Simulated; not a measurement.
# CsSnBr3 (model cell, started as cubic perovskite with Sn in the octahedra), mode at q = (-0.5, -0.5, -0.5) of 21.3i cm⁻¹, pattern of space group no. 74: energy from the parent against largest atomic shift, fitted and tested on a withheld row

System: CsSnBr3 (model cell, started as cubic perovskite with Sn in the octahedra), mode at q = (-0.5, -0.5, -0.5) of 21.3i cm⁻¹, pattern of space group no. 74, 2 Cs, 2 Sn and 6 Br in the cell. Cell as run: a = 8.334, b = 8.334, c = 8.334 Å, angles 90.0, 60.0, 60.0°, 10 atoms. From the study “CsSnBr3 (model cell, started as cubic perovskite with Sn in the octahedra): following an unstable mode”.

Method: DFT PBE, scalar-relativistic, plane waves, PAW; PAW set soft_1. Settings shared by all rows: cutoff 420 eV. Of the 4 patterns followed to their end from this parent, this one ends 0.211 meV/atom above the lowest, I4/mcm. Another end point lies within 1 meV/atom; how such a difference moves with mesh and cutoff was not tested. Each path keeps the symmetry of its pattern, so a lower phase may lie along a pattern not tried. Spin-orbit coupling is left out, which can matter for the heavy elements here. The starting cell was built on a prototype and not taken from a measurement, so the phase need not exist.

Computed values, one withheld:

```csv
largest atomic shift (Å),energy from the parent (meV/atom)
0,0.000
0.04,-0.042
0.08,-0.168
0.14,-0.498
0.22,?
0.32,-2.046
0.45,-2.707
0.6,-1.014
```

**Question.** Fit the rows given and predict the energy from the parent at largest atomic shift = 0.22 Å.

**Law.** Measured from the parent, where it is zero, the energy is expanded in even powers of the amplitude, as for a mode whose two signs are alike. In symbols, E = c2 u² + c4 u⁴ + c6 u⁶, with energy from the parent in meV/atom.

**Fit.** Least squares on 6 rows gives c2 = -26.6721, c4 = 64.9746 and c6 = 3.58486.

```
largest atomic shift (Å)  computed      fit  computed − fit
                    0.04    -0.042  -0.0425          0.0005
                    0.08    -0.168  -0.1680          0.0000
                    0.14    -0.498  -0.4978         -0.0002
                    0.32    -2.046  -2.0461          0.0001
                    0.45    -2.707  -2.7070          0.0000
                     0.6    -1.014  -1.0140          0.0000
```

The quadratic term is negative, so the parent is unstable along this mode; the fit's minimum lies at u = 0.449 Å, 2.71 meV/atom down.

**Prediction.** At largest atomic shift = 0.22 Å the law predicts -1.1383 meV/atom. The computed value is -1.138 meV/atom, within one unit of its last digit of the prediction. The row lies between fitted rows, so this is an interpolation. The miss is of the size of the rounding of the printed values.

Wall times in the study that this comes from, which may hold more runs than are used here (PBE, CsSnBr3, cutoff 420 eV), all on 8 threads of Arm Neoverse V1, shared host:

| run | atoms | k-mesh | q-mesh | runs | wall time |
| --- | --- | --- | --- | --- | --- |
| SCF | 5 | 4×4×4 | – | 1 | 1.3 s |
| cell relaxation | 5 | 6×6×6 | – | 2 | 4.2 to 4.8 s each |
| DFPT phonons | 5 | 6×6×6 | – | 1 | 52 s |
| cell relaxation | 5 | 10×10×10 | – | 1 | 11 s |
| DFPT phonons | 5 | 10×10×10 | – | 1 | 2.8 min |
| DFPT phonons | 5 | 10×10×10 | 2×2×2 | 1 | 5.3 min |
| SCF | 10 | 8×8×8 | – | 24 | 7.6 to 24 s each |
| cell relaxation | 10 | 8×8×8 | – | 3 | 30 to 95 s each |
| cell relaxation | 10 | 9×9×9 | – | 1 | 41 s |

[Logs are printed without paths, hosts, clocks, repeated set-up lines and the standing remarks that a program may print on its own settings, such as how far it seeks lower states.]

[Hosts, paths, dates, database ids (printed as entryN), source tags and the programs' standing remarks are cut or masked in the printed files.]
